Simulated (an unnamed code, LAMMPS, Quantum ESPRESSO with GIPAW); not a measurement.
# What 29Si and 27Al NMR sees in a model silicon aluminium oxynitride glass

The model is a silicon aluminium oxynitride glass of 25 atoms, Si6Al2Ca2O11N4, relaxed by DFT.

| atom | surroundings | further | mean bond (Å) | bridge angle (°) |
| --- | --- | --- | --- | --- |
| Si1 | SiN2O2 | next 1 Al, 3 Si | 1.700 | 132 |
| Si2 | SiNO3 | next 1 Al, 4 Si (an anion bridges three) | 1.658 | 137 |
| Si3 | SiN2O2 | next 1 Al, 4 Si (an anion bridges three) | 1.689 | 137 |
| Si4 | SiN2O2 | next 2 Al, 3 Si (an anion bridges three) (a shared edge) | 1.711 | 135 |
| Si5 | SiNO3 | next 2 Al, 3 Si (an anion bridges three) | 1.668 | 133 |
| Si6 | SiNO3 | next 1 Al, 3 Si (an anion bridges three) (a shared edge) | 1.670 | 143 |
| Al7 | Al[4] | O4; next 1 Al, 4 Si (an anion bridges three) | 1.803 | 128 |
| Al8 | Al[4] | NO3; next 1 Al, 4 Si (an anion bridges three) | 1.810 | 139 |

**Question.** What NMR parameters does DFT with PBE give for these sites (GIPAW shieldings, PAW field gradients)?

σ_iso holds no macroscopic shape term. C_Q is for 27Al.

| atom | σ_iso (ppm) | span (ppm) | C_Q (MHz) | η_Q |
| --- | --- | --- | --- | --- |
| Si1 | 390.6 | 118.7 | - | - |
| Si2 | 405.0 | 62.8 | - | - |
| Si3 | 399.5 | 115.6 | - | - |
| Si4 | 394.5 | 204.2 | - | - |
| Si5 | 406.6 | 46.6 | - | - |
| Si6 | 401.2 | 138.9 | - | - |
| Al7 | 491.6 | 54.9 | 9.99 | 0.25 |
| Al8 | 492.6 | 30.5 | 7.54 | 0.16 |

The shares of structural units belong to this one small cell, cooled at 20 K/ps, and are not those of a real glass; strain and the lack of motion tend to raise C_Q of tetrahedral and modifier sites. The cell's shape was held, which leaves principal stresses that differ by up to 10.3 GPa. In tests on four oxide crystals this set-up gave field gradients 4 to 9 % above those of a second PAW code at oxygen, and 6 % below at Al in corundum. The response used a single k-point, (¼, ¼, ¼). In tests on three oxide cells of about 25 atoms that left errors of 1 to 3.5 ppm on Si and Al, under 1 ppm on B, Li and H and 5 to 12 ppm on O (r.m.s., against a shifted 2×2×2 mesh); other nuclei were not tested. Spans missed by up to 10 ppm on Si and Al and by tens of ppm on O, so none are given for anions.

Simulated data, not a measurement (program: the unnamed code and Quantum ESPRESSO with GIPAW).

Wall times in the study that this comes from, which may hold more runs than are used here (Ca2Al2Si6N4O11, 25 atoms), on shared hosts:

| program | run | level | k-mesh | cutoff | hardware | wall time |
| --- | --- | --- | --- | --- | --- | --- |
| LAMMPS | dynamics of 115083 steps in all | – | – | – | 1 thread of Intel Xeon at 2.80GHz (Skylake/Cascade Lake) | – |
| unnamed code | cell relaxation | PBE | 2×2×2 | 420 eV | 4 threads of Arm Neoverse V2 | 32 s |
| unnamed code | SCF and fields at the nuclei | PBE | 2×2×2 | 420 eV | 2 threads of Intel Xeon at 2.30GHz | 10 s |
| Quantum ESPRESSO's pw.x | SCF | PBE | 1×1×1 | 50 Ry | 4 MPI ranks of Arm Neoverse V2 | – |
| Quantum ESPRESSO's gipaw.x | NMR shieldings | PBE | 1×1×1 | 50 Ry | 4 MPI ranks of Arm Neoverse V2 | – |

Each time is that of one step. Some steps read the files of earlier runs, which need not all be listed here.

[Hosts, paths, dates, database ids (printed as entryN), source tags and the programs' standing remarks are cut or masked in the printed files.]

[Where a shifted k mesh is named, it is that of the shielding runs; field gradients and relaxations by the unnamed code can have run on the unshifted mesh.]

[This study's Quantum ESPRESSO runs used a patched development version (8.0dev).]
